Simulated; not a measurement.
# I(V) of Au(111) + 1 layer Cd(0001) / 4.0 Å vacuum / Au(111)

How does Au(111) + 1 layer Cd(0001) / 4.0 Å vacuum / Au(111) conduct as the bias rises, and where does the voltage fall?

Program: an electronic-structure code. Level of theory: plane-wave DFT, PBE, PAW files; density and current solved under bias between two reservoirs (Landauer), atoms on ideal sites; PAW set soft_1. Results are calculated unless marked as measured.

## 1. Starting point

The cell holds 23 atoms: 22 Au and 1 Cd. Its edges and angles: a = 2.884 Å, b = 2.884 Å, c = 67.767 Å, α = 90.0°, β = 90.0°, γ = 120.0°. It derives from Au and Cd. Regions: left lead, 12 atoms (11 Au and 1 Cd); right lead, 11 atoms (11 Au). Vacuum lies along c.

## 2. The bias sweep

The density is solved on a 8×8 mesh with one point along the slab's normal, since vacuum closes the cell; the transmission takes a finer 18×18 mesh, because tunnelling weighs small parts of the zone. The current is taken at 300 K, and the energy step of 0.036 eV resolves that Fermi function; the density is filled with the wider smearing of 0.1 eV, which the coarser mesh needs. The outer part of each lead acts as a reservoir. Both signs of the bias are run because the two electrodes differ.

input.yaml

```yaml
crystal:
  lattice:
    - [2.8837582304, 0.0, 0.0]
    - [-1.4418791152, 2.4974078859, 0.0]
    - [0.0, 0.0, 67.767444631]
  atoms:
    - { symbol: Au, position: [0.0, 0.0, 0.1032944364] }
    - { symbol: Au, position: [0.3333333333, 0.6666666667, 0.1380394198] }
    - { symbol: Au, position: [0.6666666667, 0.3333333333, 0.1727844031] }
    - { symbol: Au, position: [0.0, 0.0, 0.2075293865] }
    - { symbol: Au, position: [0.3333333333, 0.6666666667, 0.2422743698] }
    - { symbol: Au, position: [0.6666666667, 0.3333333333, 0.2770193532] }
    - { symbol: Au, position: [0.0, 0.0, 0.3117643365] }
    - { symbol: Au, position: [0.3333333333, 0.6666666667, 0.3465093199] }
    - { symbol: Au, position: [0.6666666667, 0.3333333333, 0.3812543032] }
    - { symbol: Au, position: [0.0, 0.0, 0.4159992866] }
    - { symbol: Au, position: [0.3333333333, 0.6666666667, 0.4507442699] }
    - { symbol: Cd, position: [0.6666666667, 0.3333333333, 0.4902303379] }
    - { symbol: Au, position: [0.3333333333, 0.6666666667, 0.5492557301] }
    - { symbol: Au, position: [0.6666666667, 0.3333333333, 0.5840007134] }
    - { symbol: Au, position: [0.0, 0.0, 0.6187456968] }
    - { symbol: Au, position: [0.3333333333, 0.6666666667, 0.6534906801] }
    - { symbol: Au, position: [0.6666666667, 0.3333333333, 0.6882356635] }
    - { symbol: Au, position: [0.0, 0.0, 0.7229806468] }
    - { symbol: Au, position: [0.3333333333, 0.6666666667, 0.7577256302] }
    - { symbol: Au, position: [0.6666666667, 0.3333333333, 0.7924706135] }
    - { symbol: Au, position: [0.0, 0.0, 0.8272155969] }
    - { symbol: Au, position: [0.3333333333, 0.6666666667, 0.8619605802] }
    - { symbol: Au, position: [0.6666666667, 0.3333333333, 0.8967055636] }
kpoints:
  mp_grid: { grid: [8, 8, 1] }
hamiltonian:
  xc: pbe
  pseudopotentials: { kind: paw, paw: { folder: soft_1 } }
scf:
  occupations: { method: fermi_dirac, width: 0.1 }
  max_iter: 80
output:
  current_voltage:
    leads: [[4, 5], [16, 17]]
    bias: [0.5, -0.5, 1.0, -1.0]
    kmesh: [18, 18]
    de: 0.036
    electrode_ends: [11, 12]
  write_potential: true
  write_density: true
  volumetric_format: npy
  elf: true
```

Run with:

```bash
dft run input.yaml --threads 4 --pin off --max-ram 15360MiB --backend cpu --events-out ev --progress --plain --runs-dir out
```

Numbers of over 12 decimals in the logs are rounded to 6 here.

The log of the run:

```text
Engine: dft, aarch64-unknown-linux-gnu
Pseudopotentials: kind: paw
Pseudopotential: Au, paw, valence charge 19, recommended cutoff 420 eV (normal), soft_1/Au.paw
Pseudopotential: Cd, paw, valence charge 20, recommended cutoff 420 eV (normal), soft_1/Cd.paw
Functional definition: PBE
  parameter kappa = 0.804
  parameter beta = 0.066725
  exchange = pbe_x(kappa = kappa, mu = beta*pi^2/3)
  correlation = pbe_c(beta = beta)
Crystal: 23 atoms, lattice volume = 488.056 Å³
Basis set: ecut = 420 eV, 9551 PW (Γ)
Bands: 263, of which v1, the nominal top of the filled ones, is band 219 counted from 1 (218 counted from 0)
Symmetry: 6 space group operations
Space group: P3m1 (ITA 156), of the structure as read, at distance tolerance 7.9e-5 Å
k-points: 10 of 64 (time reversal used)
Non-local potential: Au, projectors of the file, l = 0: 3, l = 1: 2, l = 2: 2, l = 3: 1
Non-local potential: Cd, projectors of the file, l = 0: 3, l = 1: 2, l = 2: 2, l = 3: 1
PAW form: soft (Blöchl's): semilocal exchange-correlation on the pseudo side does not see the compensation charge
PAW one-centre angular grid: Au, 590 points (default); XC on 64 Gauss nodes
PAW one-centre angular grid: Cd, 590 points (default); XC on 64 Gauss nodes
Initial wavefunctions: pseudopotential atomic-orbital guess
Functional: x = pbe(κ = 0.804, μ = 0.219515), c = pbe(β = 0.066725)
SCF iter   1: F=—  HF=-297585.160178 eV  |F-HF|=—  |Δ(HF+E_count)|=         —  Δρ=5.96e-2  dr2=2.13e1  ethr=3.10e-3  ⟨swp⟩=5.6  Hψ=9005  notcnv=0  defer=114
preconditioner: auto → LDOS  [metal: Δε(μ)=0.025 eV  Ē_g=10.100 eV  σ=0.100 eV  W_gap=0.06  n_scr=170 (ndim 8)  ℏωp=26.8 eV  f_vac=0.181  D(μ)=10.82/eV (n_scr^D=42)  β→1.0]
SCF iter   2: F=—  HF=-297583.981857 eV  |F-HF|=—  |Δ(HF+E_count)|=    1.18e0  Δρ=5.64e-2  dr2=1.43e1  ethr=3.10e-3  ⟨swp⟩=3.0  Hψ=5211  notcnv=0  defer=278
SCF iter   3: F=—  HF=-297579.601314 eV  |F-HF|=—  |Δ(HF+E_count)|=    4.38e0  Δρ=6.04e-3  dr2=2.15e-1  ethr=3.10e-3  ⟨swp⟩=2.1  Hψ=4455  notcnv=0  defer=281
SCF iter   4: F=—  HF=-297579.549526 eV  |F-HF|=—  |Δ(HF+E_count)|=   5.18e-2  Δρ=1.40e-3  dr2=1.36e-2  ethr=4.91e-5  ⟨swp⟩=2.7  Hψ=5218  notcnv=0  defer=281
SCF iter   5: F=—  HF=-297579.548435 eV  |F-HF|=—  |Δ(HF+E_count)|=   1.09e-3  Δρ=5.25e-4  dr2=1.24e-3  ethr=3.10e-6  ⟨swp⟩=2.6  Hψ=4555  notcnv=0  defer=281
SCF iter   6: F=—  HF=-297579.548627 eV  |F-HF|=—  |Δ(HF+E_count)|=   1.93e-4  Δρ=1.33e-4  dr2=1.05e-4  ethr=2.83e-7  ⟨swp⟩=3.0  Hψ=5011  notcnv=0  defer=281
SCF iter   7: F=—  HF=-297579.548632 eV  |F-HF|=—  |Δ(HF+E_count)|=   4.50e-6  Δρ=4.02e-5  dr2=1.05e-5  ethr=2.41e-8  ⟨swp⟩=2.7  Hψ=4983  notcnv=0  defer=281
SCF iter   8: F=—  HF=-297579.549023 eV  |F-HF|=—  |Δ(HF+E_count)|=   3.91e-4  Δρ=1.07e-5  dr2=1.02e-6  ethr=2.40e-9  ⟨swp⟩=2.3  Hψ=4444  notcnv=0  defer=281
SCF iter   9: F=-297579.549023 eV  HF=-297579.549023 eV  |F-HF|=4.33e-8  |Δ(HF+E_count)|=   2.25e-7  Δρ=3.81e-6  dr2=8.79e-8  ethr=2.28e-11  ⟨swp⟩=15.2  Hψ=12832  notcnv=0
SCF 1 converged in 9 iterations: F = -297579.549023 eV  dr2 = 8.79e-8
  greatest PAW one-centre occupation: 1.000 electrons in one spin orbital (limit 2), on the Cd atom at site 11 (counted from 0), in its partial waves of l = 0
bias +0 V, iteration  1: dr2 8.92e-2 eV, mean Fermi level 15.4929 eV
bias +0 V, iteration  2: dr2 1.62e-3 eV, mean Fermi level 15.4844 eV
bias +0 V, iteration  3: dr2 3.19e-4 eV, mean Fermi level 15.4906 eV
bias +0 V, iteration  4: dr2 1.03e-5 eV, mean Fermi level 15.4897 eV
bias +0 V, iteration  5: dr2 9.09e-7 eV, mean Fermi level 15.4901 eV
bias +0 V, iteration  6: dr2 1.07e-7 eV, mean Fermi level 15.4902 eV
bias +0 V, iteration  7: dr2 1.31e-8 eV, mean Fermi level 15.4903 eV
bias +0.5 V, iteration  1: dr2 1.05e2 eV, mean Fermi level 15.5105 eV
bias +0.5 V, iteration  2: dr2 1.45e1 eV, mean Fermi level 15.4825 eV
bias +0.5 V, iteration  3: dr2 3.89e-1 eV, mean Fermi level 15.4845 eV
bias +0.5 V, iteration  4: dr2 1.70e-3 eV, mean Fermi level 15.4835 eV
bias +0.5 V, iteration  5: dr2 8.37e-5 eV, mean Fermi level 15.4829 eV
bias +0.5 V, iteration  6: dr2 1.82e-5 eV, mean Fermi level 15.4831 eV
bias +0.5 V, iteration  7: dr2 3.86e-6 eV, mean Fermi level 15.4831 eV
bias +0.5 V, iteration  8: dr2 1.70e-7 eV, mean Fermi level 15.4831 eV
bias +0.5 V, iteration  9: dr2 4.11e-8 eV, mean Fermi level 15.4831 eV
bias -0.5 V, iteration  1: dr2 1.22e-3 eV, mean Fermi level 15.4979 eV
bias -0.5 V, iteration  2: dr2 9.78e-5 eV, mean Fermi level 15.4980 eV
bias -0.5 V, iteration  3: dr2 2.84e-5 eV, mean Fermi level 15.4977 eV
bias -0.5 V, iteration  4: dr2 2.37e-6 eV, mean Fermi level 15.4977 eV
bias -0.5 V, iteration  5: dr2 6.93e-8 eV, mean Fermi level 15.4977 eV
bias +1 V, iteration  1: dr2 3.57e-2 eV, mean Fermi level 15.4768 eV
bias +1 V, iteration  2: dr2 1.84e-3 eV, mean Fermi level 15.4734 eV
bias +1 V, iteration  3: dr2 9.77e-4 eV, mean Fermi level 15.4726 eV
bias +1 V, iteration  4: dr2 3.15e-5 eV, mean Fermi level 15.4734 eV
bias +1 V, iteration  5: dr2 9.05e-6 eV, mean Fermi level 15.4733 eV
bias +1 V, iteration  6: dr2 1.03e-6 eV, mean Fermi level 15.4732 eV
bias +1 V, iteration  7: dr2 1.45e-7 eV, mean Fermi level 15.4732 eV
bias +1 V, iteration  8: dr2 1.43e-8 eV, mean Fermi level 15.4732 eV
bias -1 V, iteration  1: dr2 8.31e-2 eV, mean Fermi level 15.5080 eV
bias -1 V, iteration  2: dr2 2.33e-3 eV, mean Fermi level 15.5056 eV
bias -1 V, iteration  3: dr2 9.93e-4 eV, mean Fermi level 15.5044 eV
bias -1 V, iteration  4: dr2 7.75e-5 eV, mean Fermi level 15.5054 eV
bias -1 V, iteration  5: dr2 4.96e-6 eV, mean Fermi level 15.5052 eV
bias -1 V, iteration  6: dr2 8.07e-7 eV, mean Fermi level 15.5051 eV
bias -1 V, iteration  7: dr2 1.35e-7 eV, mean Fermi level 15.5051 eV
bias -1 V, iteration  8: dr2 2.20e-8 eV, mean Fermi level 15.5051 eV
transmission: 115 of 1147 steps passed
transmission: 231 of 1147 steps passed
[...]
transmission: 1295 of 1295 steps passed
WARN: The output density's exchange-correlation potential varies sharply where the density is thin. Do not read a vacuum level from v_tot or v_xc, or from such a field of the output density. On a cell that repeats whose density bears no net charge and no dipole along the vacuum's axis use v_es (v_loc + v_h of the components); under efield.dipole_correction with no amplitude use v_es + v_field, which holds any externa [...]
SCF converged after 9 iterations
Free energy (F): -297579.549023 eV
Harris-Foulkes:  -297579.549023 eV  (|F-HF|=4.33e-8)
Internal energy: -297579.249412 eV  (E = F + TS)
E sigma→0 (E₀):  -297579.399218 eV
Entropy (-TS):   -0.299611 eV (-13.027 meV/atom)
Fermi energy:    15.482272 eV
--- Per-component energies (eV) ---
  E_band       = -7066.893095
  E_kinetic    = 13162.922817
  E_local      = -742205.071955  (includes V_loc(G=0)·N_el)
  E_nonlocal   = 2274.915332
  E_hartree    = 367462.059477
  E_xc         = -4896.598069
  E_vxc        = -5953.158070  (∫ρ·V_xc dr)
  E_paw        = -218193.475876  (= ΣΔE_a)
  E_vpaw       = -9270.612305  (= ΣTr[D̂ρ^β])
  E_aug_tail   = 0.037738  (compensation charges beyond the density's cutoff)
  E_ewald      = 284815.961123
  E_smearing   = -0.299611  (= −TS)
  E_closure    = 0.000000  (closes the sum)
  Σ components = -297579.549023   (vs F -297579.549023, Δ=0.00e0)
--- Band table (eV; the first three rows and the last of 10) ---
  k-point 0: bands = [... 215 lower, 13.2183, 13.2691, 13.2691, 13.3875, 13.3875, 13.3991, 13.4190, 13.4190, ... 40 higher]
  k-point 1: bands = [... 215 lower, 13.2417, 13.2896, 13.3205, 13.4143, 13.4441, 13.5169, 13.5288, 13.6569, ... 40 higher]
  k-point 2: bands = [... 215 lower, 13.4651, 13.4928, 13.5294, 13.5788, 13.5907, 14.0398, 14.1596, 14.7430, ... 40 higher]
  k-point 9: bands = [... 215 lower, 17.6028, 17.6354, 17.8410, 17.8528, 17.9168, 17.9679, 18.2528, 18.2920, ... 40 higher]
--- Current–voltage curve ---
  leads      : [4, 5] from 7.00 to 30.55 and [16, 17] from 37.22 to 60.77 Å, reservoirs outside 21.98 and 45.78
  electrodes : end at 33.22 and 37.22 Å
  density    : 280 bands, filled at a thermal energy of 1.000e-1 eV; current at 300 K
  bias (V)   current (A)   every other point   every other energy   edges, levels   drop (V)   electrons moved   misfit (meV)   iterations
        +0      0.0000e0            0.0000e0             0.0000e0        0.0000e0     +0.000            0.00e0           48.5   7
      +0.5     7.4402e-6           8.1251e-6            7.4402e-6      9.5980e-12     +0.439           8.58e-3           50.3   9
      -0.5    -7.2012e-6          -7.8631e-6           -7.2012e-6      9.0168e-12     -0.438          -8.60e-3           48.0   5
        +1     1.4242e-5           1.4648e-5            1.4242e-5      1.1494e-10     +0.875           1.50e-2           54.9   8
        -1    -1.3518e-5          -1.3750e-5           -1.3518e-5      1.3745e-11     -0.892          -1.75e-2           46.4   8
  At 0 V the conductance is 1.5183e-5 S, 2.1082e14 S/m².
```

Elapsed: 11 min, on 4 threads of Arm Neoverse V1, shared host; peak memory 3.7 GiB.

The column dr2 measures how far the density is from self-consistency, as an energy; F and HF (Harris–Foulkes) agree once it is small.

Numbers from this step:

| Item | Value |
| --- | --- |
| free energy | -297579.5490 eV |
| energy at zero smearing | -297579.3992 eV |
| Fermi energy | 15.48 eV |
| conductance at 0 V | 2.11e14 S/m² |
| conductance at 0 V per cell | 0.1960 G₀ |
| current at 0.5 V | 7.44e-6 A |
| voltage drop at 0.5 V | 0.4387 V |
| current at -0.5 V | -7.20e-6 A |
| voltage drop at -0.5 V | -0.4385 V |
| current at 1 V | 1.42e-5 A |
| voltage drop at 1 V | 0.8754 V |
| current at -1 V | -1.35e-5 A |
| voltage drop at -1 V | -0.8924 V |
| cell area | 7.202 Å² |
| I/V at the lowest positive bias, per cell | 0.1921 G₀ |

Cell area 7.202 Å². Table of current through one cell, I by bias:

```
bias (V)  current through one cell, I (μA)
  -1.000                             -13.5
  -0.500                             -7.20
   0.000                                 0
   0.500                              7.44
   1.000                              14.2
```

Curves for up to five of the biases; the window between the two Fermi levels is ±V/2. The transmission per spin, zone mean by energy, zero at the mean Fermi level; read off at these points:

```csv
energy (eV),0 V,0.5 V,-0.5 V,1 V,-1 V
-0.792,-,-,-,0.165,0.157
-0.684,-,-,-,0.170,0.160
-0.576,-,-,-,0.182,0.163
-0.468,-,0.182,0.177,0.182,0.169
-0.324,-,0.186,0.182,0.184,0.177
-0.216,0.189,0.189,0.185,0.185,0.178
-0.108,0.193,0.191,0.188,0.178,0.172
0.000,0.196,0.195,0.188,0.180,0.174
0.108,0.198,0.191,0.184,0.178,0.167
0.216,0.196,0.194,0.186,0.182,0.172
0.324,-,0.192,0.183,0.190,0.177
0.468,-,0.194,0.188,0.196,0.183
0.576,-,-,-,0.199,0.187
0.684,-,-,-,0.201,0.188
0.792,-,-,-,0.193,0.173
```

Open channels of the leads at 0 V, zone mean against energy, zero at the Fermi level:

| energy (eV) | channels left | channels right |
| --- | --- | --- |
| -0.288 | 0.806 | 0.769 |
| -0.252 | 0.806 | 0.806 |
| -0.216 | 0.806 | 0.806 |
| -0.180 | 0.806 | 0.806 |
| -0.144 | 0.806 | 0.806 |
| -0.108 | 0.806 | 0.806 |
| -0.072 | 0.806 | 0.806 |
| -0.036 | 0.806 | 0.806 |
| 0.000 | 0.806 | 0.806 |
| 0.036 | 0.806 | 0.806 |
| 0.072 | 0.806 | 0.806 |
| 0.108 | 0.806 | 0.806 |
| 0.144 | 0.806 | 0.806 |
| 0.180 | 0.806 | 0.806 |
| 0.216 | 0.806 | 0.806 |
| 0.252 | 0.806 | 0.806 |
| 0.288 | 0.806 | 0.787 |

Table of Hartree potential energy less that at 0 V, planar mean by z:

```csv
z (Å),0.5 V (eV),-0.5 V (eV),1 V (eV),-1 V (eV)
0,-0.00676,0.00486,-0.0113,0.0129
5,0.214,-0.213,0.430,-0.425
10,0.238,-0.237,0.476,-0.476
15,0.222,-0.223,0.445,-0.450
20,0.209,-0.207,0.418,-0.423
25,0.207,-0.205,0.408,-0.421
30,0.205,-0.204,0.394,-0.411
35,0.0429,-0.0273,0.102,-0.0560
40,-0.238,0.238,-0.472,0.478
45,-0.224,0.224,-0.448,0.456
50,-0.228,0.226,-0.458,0.459
55,-0.245,0.244,-0.494,0.493
60,-0.250,0.252,-0.504,0.506
65,-0.132,0.130,-0.260,0.262
```

ELF in the ca plane at fractional y = 0.333, with atoms of Au and Cd within 0.2 Å of it. It is the smooth field of the valence electrons, not physical close to the nuclei.

Values, 5 rows by 16 columns, each cell a mean:
```
0.21 0.39 0.47 0.22 0.24 0.17 0.23 0.23 0.19 0.44 0.24 0.07 0.18 0.24 0.21 0.47
0.20 0.49 0.64 0.24 0.19 0.12 0.18 0.20 0.24 0.80 0.30 0.07 0.15 0.20 0.22 0.62
0.21 0.39 0.48 0.22 0.24 0.17 0.23 0.23 0.19 0.44 0.24 0.07 0.18 0.24 0.21 0.47
0.28 0.22 0.25 0.23 0.38 0.23 0.34 0.31 0.18 0.22 0.21 0.07 0.24 0.38 0.23 0.24
0.28 0.22 0.25 0.23 0.38 0.23 0.34 0.31 0.18 0.22 0.21 0.07 0.24 0.38 0.23 0.24
```
Columns run along c (16.0 Å, from fractional 0.35 to 0.59 of the cell), rows up along a (2.9 Å). Atoms in or near the plane, at fractional coordinates: Au at (0.38, 0.67), Cd at (0.49, 0.67), Au at (0.58, 0.67).

Valence density in the ca plane at fractional y = 0.333, with atoms of Au and Cd within 0.2 Å of it. It is the smooth field of the valence electrons, not physical close to the nuclei.

Ten steps, logarithmic in the rise over the least value, from '0' (0 e/Å³) to '9' (23 e/Å³), each cell a mean:
```
21124664211222111122110135642000000122111356
11146886311111000111101268974100000111112478
11247887411111000111101369984100000011112578
11136776311111100111101258873100000111112468
21124553211222111222110135542000000122211245
32112221112343211333210012210000001234311122
32111111112443212344310011110000001244321111
32112222112333211233210012211000001233211122
```
Columns run along c (16.0 Å, from fractional 0.35 to 0.59 of the cell), rows up along a (2.9 Å). Atoms in or near the plane, at fractional coordinates: Au at (0.38, 0.67), Cd at (0.49, 0.67), Au at (0.58, 0.67).

Electrostatic potential energy in the ca plane at fractional y = 0.333, with atoms of Au and Cd within 0.2 Å of it. With pseudopotentials it is smooth inside the atoms' cores, unlike the true potential.

Ten even steps from '0' (-30 eV) to '9' (20 eV), each cell a mean:
```
89974124899888999888899864457999999988899731
99850001699999999999999742235899999999998400
99840000589999999999999632135899999999998300
99851002699999999999999743236899999999998400
89985235898878999877899865457999999887899742
68998778998656898755799987789999999755689987
58999999997435898644789998899999999744689998
68998778998656898756799987789999999865789987
```
Columns run along c (16.0 Å, from fractional 0.35 to 0.59 of the cell; values clipped at the 3rd and 97th percentile), rows up along a (2.9 Å). Atoms in or near the plane, at fractional coordinates: Au at (0.38, 0.67), Cd at (0.49, 0.67), Au at (0.58, 0.67).

The biased cycles converged, and the potential of a lead differs from one period to the next by at most 55 meV, more than the few hundredths of an eV wanted.

By hand: at 1 V the transmission averages 0.184 per spin between −V/2 and V/2, so I ≈ G0 T V = 7.748×10⁻⁵ S × 0.184 × 1 V = 1.4e-5 A, against 1.4e-5 A from the program's sum.

## 3. Slope of the curve

This step: plane-wave DFT, PBE, PAW files; density and current solved under bias between two reservoirs (Landauer), differences of the sweep; PAW set soft_1.

The dI/dV by differences by bias:

| bias (V) | dI/dV by differences (G0 a cell) |
| --- | --- |
| -0.750 | 0.163 |
| -0.250 | 0.186 |
| 0.250 | 0.192 |
| 0.750 | 0.176 |

Rectification, by row:

```csv
|V| (V),I(+V) / |I(-V)|
0.5,1.033
1,1.054
```

## 4. Summary of results

```yaml
conductance_at_0_v: 2.1e14 S/m²
current_density_at_minus_1_v: -1.88e14 A/m²
current_density_at_minus_0p5_v: -1.00e14 A/m²
current_density_at_0p5_v: 1.03e14 A/m²
current_density_at_1_v: 1.98e14 A/m²
voltage_drop_at_1_v: 0.875 V
```

**Reading.** The junction passes 2.0e14 A/m² at 1 V and has a conductance of 2.1e14 S/m² at 0 V. With 0.20 G0 per surface cell the junction lies between tunnelling and contact. 87.5 % of the bias falls between the cuts in the two leads at 1 V, the rest at the reservoirs. From 0.5 to 1 V in size, I/V changes by a factor of 0.96 on the positive branch (near linear) and 0.94 on the negative one (near linear). At ±1 V the two directions differ by 5.4 % (6.5 % on the half mesh), too little to show a rectification. The leads' potential fails to repeat by up to 55 meV, more than the few hundredths of an eV wanted. On every other k-point the current differs by up to 9.2 % (at 0.5 V), a sign, though no proof, that the mesh serves. Spin-orbit coupling is left out, which matters for Au. Cd(0001) is compressed by 3.2 % in plane to fit Au(111).

[Logs are printed without paths, hosts, clocks, repeated set-up lines and the standing remarks that a program may print on its own settings, such as how far it seeks lower states.]

[Hosts, paths, dates, database ids (printed as entryN), source tags and the programs' standing remarks are cut or masked in the printed files.]
